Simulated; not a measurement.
# Supercells of amorphous ZrO2 (384 atoms): plane waves and support functions, part 2 of 2

Wanted: cost and convergence against size for amorphous ZrO2 (384 atoms).

Kohn-Sham DFT, PBE, PAW (set soft_1), plane waves.

The cell: 128 Zr and 256 O. The quench rate of 500 K/ps far exceeds what a furnace or splat quench reaches. The starting topology of bonds comes from the classical model.

So far. Step 5 (Support functions, 3072 atoms): The energy lies 3.03 meV/atom below the dense-mesh reference.

## Step 6: Truncated density matrix, 3072 atoms

Cutting the density matrix at a range is meant to remove the step that grows fastest with size; it needs a cell with a gap.

This step: Kohn-Sham DFT, PBE, PAW (set soft_1), localised support functions (medium), truncated density matrix.

File input.yaml:

```yaml
crystal:
  lattice:
    - [16.94083, 0.0, 0.0]
    - [0.0, 16.94083, 0.0]
    - [0.0, 0.0, 16.94083]
  atoms:
    [... the 384 atom lines of step 2 ...]
  supercell: [2, 2, 2]
kpoints:
  mp_grid: { grid: [1, 1, 1] }
hamiltonian:
  xc: pbe
  pseudopotentials: { kind: paw, paw: { folder: soft_1 } }
scf:
  occupations: { method: fixed }
  eigensolver:
    kind:
      support_functions: { accuracy: medium, density_matrix: { truncated: {} } }
    mixed_precision: true
  mixing: { beta: 0.2 }
  max_iter: 150
output:
  forces: true
```

The run is started by

```bash
$ dft run input.yaml --threads 32 --pin off --max-ram 92160MiB --backend cuda --events-out ev --progress --plain --runs-dir out --max-vram 78GiB
```

Numbers of over 12 decimals in the logs are rounded to 6 here.

The program printed:

```text
Warning: scf.eigensolver.kind.support_functions: disabling space-group detection — the functions' gradient is summed over unrotated k-points, so no spatial operation reduces the k-mesh or symmetrises the density; time reversal is kept, so that k and −k are solved as one point where they differ and the mesh holds both, and exact exchange and, on two spinor components, a DFT+U term hold to it where the run has them: [...]
Warning: basis.ecutwfc = 464 eV, auto-derived: no grid that the accuracy of the support functions lays serves the files at the lower one that their records recommend; a deck with other species or settings can derive another value
settings of this run that can trade accuracy for cost: scf.eigensolver.mixed_precision: true; scf.eigensolver.kind.support_functions; scf.eigensolver.kind.support_functions.density_matrix.truncated [...]
[...]
device memory: the entry about to start is reckoned to put 75.1 GiB on a device that reports 145.0 GiB free (of which the cap on the GPU budget leaves the run 78.0 GiB)
GPU FFT provider: cuFFT
GPU libraries: cuBLAS 13.8.1, cuFFT 12.4.0, cuSOLVER 12.3.2
[...]
Crystal: 3072 atoms, lattice volume = 38895.024 Å³
Basis set: ecut = 464 eV, 882915 PW (Γ), exchange–correlation on 480×480×480 points (8 copies of the dense FFT grid, shifted against one another)
Bands: 12608, of which v1, the nominal top of the filled ones, is band 12288 counted from 1 (12287 counted from 0)
Symmetry: 1 space group operations
k-points: 1
[...]
GPU buffer pool allocated for 13824000 grid points (all kernels)
[...]
SCF iter   1: F=—  HF=-5449772.271527 eV  |F-HF|=—  |Δ(HF+E_count)|=         —  Δρ=7.46e-2  dr2=2.05e3  ethr=1.00e-1
[...]
SCF iter  21: F=—  HF=-5451198.849135 eV  |F-HF|=—  |Δ(HF+E_count)|=   1.04e-3  Δρ=3.66e-6  dr2=6.25e-6  ethr=3.86e-11  κ⁻¹=1.3e-4(r=7)
SCF iter  22: F=-5451198.848435 eV  HF=-5451198.848435 eV  |F-HF|=7.92e-8  |Δ(HF+E_count)|=   7.00e-4  Δρ=2.71e-6  dr2=3.88e-6  ethr=2.55e-11
WARN: states of the grid below an occupied one that the support functions miss were sought only among those that the levels near the highest filled one couple to: one that couples little to each, as a local one in a large cell, is not found (with such a state the run ended in a higher one, [...]
SCF 1 converged in 22 iterations: F = -5451199.401818 eV  dr2 = 3.88e-6
[...]
SCF converged after 22 iterations
Stability not checked: this state was not tested for a lower state beside it, because the mixer in use, unlike msr1, does not test its closes by its own steps (another_mixer; see scf.mixing.algorithm and scf.lower_state_search)
Free energy (F): -5451199.401818 eV
[...]
Internal energy: -5451199.401818 eV  (E = F + TS)
E sigma→0 (E₀):  -5451199.401818 eV
Fermi energy:    10.075169 eV
[...]
Σ components = -5451199.401818   (vs F -5451199.401818, Δ=0.00e0)
--- Forces (eV/Å), atoms counted from 1 ---
  atom   1  Zr     0.50513746     0.99554130     1.47623243
  atom   2  Zr    -0.38312574    -0.06277711     0.36255870
  atom   3  Zr    -1.31105703     0.29702646    -0.80703346
  atom   4  Zr     0.55211781     0.84845187     0.67408267
  atom   5  Zr    -0.67795777    -0.29636874     0.15957701
  atom   6  Zr     1.02071165    -0.15450918    -1.20682149
  [... forces on the other 3066 atoms ...]
  max |Σ_I F_I| component: 3.56e-2 eV/Å
```

Elapsed: 1.8 min, on 1 × NVIDIA GB200 with 32 threads of Arm Neoverse V2, shared host; peak memory 12 GiB.

That memory is the host's; the program planned up to 75.1 GiB on the GPU.

The program repeats the typed cell 2×2×2 times, 3072 atoms in all; totals in the log are those of the whole repeated cell, and force differences are taken after averaging over the copies of each atom.

The program notes that the search for missed states was only partial.

The energy lies 3.02 meV/atom below the dense-mesh reference.

## Step 7: Scaling with size

Differences are against the typed cell on a 2×2×2 mesh, which samples like Γ on 3072 atoms (r.m.s. force component 0.610 eV/Å, gap 2.32 eV). Every repeated cell is solved at Γ, and forces are averaged over the copies of each atom. Hardware: 1 × NVIDIA GB200 with 32 threads of Arm Neoverse V2, shared host.

```tsv
atoms	repeats	basis	Δ force, r.m.s. (meV/Å)	Δ energy (meV/atom)	less plane waves of the same size (meV/atom)	gap (eV)	spread among copies (meV/Å)	SCF cycles	time	host memory (GiB)	planned on the GPU (GiB)
384	1×1×1	plane waves	0.58	0.015	-	2.32	-	14	4.7 s	1.6	21
384	1×1×1	support functions	0.84	-3.00	-3.0	2.32	-	15	11 s	1.5	10
3072	2×2×2	support functions	0.557	-3.03	-	2.32	0.009	22	4.1 min	7.8	64
3072	2×2×2	truncated density matrix	0.537	-3.02	-	-	0.004	22	1.8 min	12	75
```

## Step 8: What the reference run shows

With the settings judged, the reference run is read for its physics.

Neighbours are counted within 2.82 Å (O-Zr).

Length of the force by element and coordination:

```tsv
element	coordination	atoms	mean length of the force (eV/Å)	spread	least	most
O	all	256	0.769	0.352	0.0955	1.85
O	2	5	0.450	0.236	0.166	0.738
O	3	202	0.771	0.374	0.0955	1.85
O	4	48	0.795	0.237	0.309	1.32
O	5	1	0.832	0	0.832	0.832
Zr	all	128	1.27	0.565	0.172	3.43
Zr	5	1	1.57	0	1.57	1.57
Zr	6	84	1.26	0.564	0.172	2.76
Zr	7	40	1.28	0.590	0.179	3.43
Zr	8	3	1.15	0.0438	1.09	1.20
```

Löwdin charges by element and coordination (they lack the spilled electrons, 0.034 e an atom on average):

```tsv
element	coordination	atoms	mean charge (e)	spread	least	most
O	all	256	-0.686	0.0236	-0.742	-0.617
O	2	5	-0.684	0.0249	-0.725	-0.651
O	3	202	-0.685	0.0232	-0.740	-0.617
O	4	48	-0.688	0.0247	-0.742	-0.640
O	5	1	-0.716	0	-0.716	-0.716
Zr	all	128	1.47	0.0432	1.37	1.60
Zr	5	1	1.54	0	1.54	1.54
Zr	6	84	1.48	0.0413	1.38	1.60
Zr	7	40	1.46	0.0437	1.37	1.54
Zr	8	3	1.47	0.0205	1.45	1.50
```

States in the cell by windows of 1 eV, zero at the Fermi level; some projections on atomic orbitals stand beside the total:

```tsv
from (eV)	to (eV)	total	O p	Zr d
-10	-7	0.0	0.0	0.0
-7	-6	0.9	0.6	0.2
-6	-5	139.9	95.9	36.9
-5	-4	329.9	235.9	79.4
-4	-3	319.3	250.2	53.8
-3	-2	348.4	298.8	35.5
-2	-1	306.8	279.5	18.6
-1	0	89.7	83.4	4.6
0	1	0.8	0.8	0.1
1	2	0.0	0.0	0.0
2	3	80.1	8.9	67.5
3	4	253.0	29.8	210.6
```

With fixed occupations the program's Fermi level is the highest filled level; weight inside the gap is the broadening of levels at its edges.

Between -26 and -10 eV lie 546 more states.

The stored curve holds about 2081 of the 3072 electrons; the rest, give or take the few that broadening carries across the Fermi level, lie in deeper levels below its range.

Not all projections were asked for or kept, so they needn't add up to the total.

The levels nearest the highest filled one (over half full), pooled over k-points and spins:

```tsv
level less the highest filled one (eV)	occupation
-5.0e-4	2
-5.0e-4	2
-4.0e-4	2
-3.0e-4	2
-1.0e-4	2
0	2
2.32	0
2.32	0
2.32	0
2.32	0
2.32	0
2.32	0
```

Mean Löwdin charges: O -0.69, Zr +1.47 e (they miss 0.42 % of the electrons, so they add up to more than the cell's charge). The largest share in the top eV of filled states is O p (94 % of the projected weight), and in the lowest eV of empty states Zr d (86 % of the projected weight).

## Step 9: What came out

| Item | Value |
| --- | --- |
| free energy per atom | -1774.4759 eV/atom |
| pressure | -0.2368 GPa |
| r.m.s. force component | 0.6103 eV/Å |
| gap (highest filled to lowest empty level) | 2.317 eV |
| wall time of the 5 DFT runs | 7 min |

In words: With support functions, the time grows as the 1.5 power of the atom count between the two largest sizes, 384 and 3072 atoms (15 and 22 SCF cycles). The smaller run is short enough for fixed overheads to flatten this slope. At 3072 atoms truncation (run in mixed precision) changes the energy by +0.0045 meV/atom and takes 0.44 times the time of the full density matrix. At equal size the support functions lie 3.0 meV/atom below plane waves, likely because their grid holds more waves than 420 eV; no run tests this. At the largest size the support functions' forces differ from the reference by 0.091 % of the r.m.s. force, where they sample the same k-points. In some support-function runs the search for missed states was left out or partial.

The highest filled and lowest empty levels differ by 2.32 eV (on the run's k-points); a semilocal functional tends to put such gaps too low. In a disordered cell it changes from sample to sample, and tail or defect levels can set it.

Caveats: The force components of 0.61 eV/Å r.m.s. hold both thermal displacement and the mismatch between the potential that made the cell and DFT. The pressure of a single frame lacks the kinetic term.

[Logs are printed without paths, hosts, clocks, repeated set-up lines and the standing remarks that a program may print on its own settings, such as how far it seeks lower states.]

[Hosts, paths, dates, database ids (printed as entryN), source tags and the programs' standing remarks are cut or masked in the printed files.]
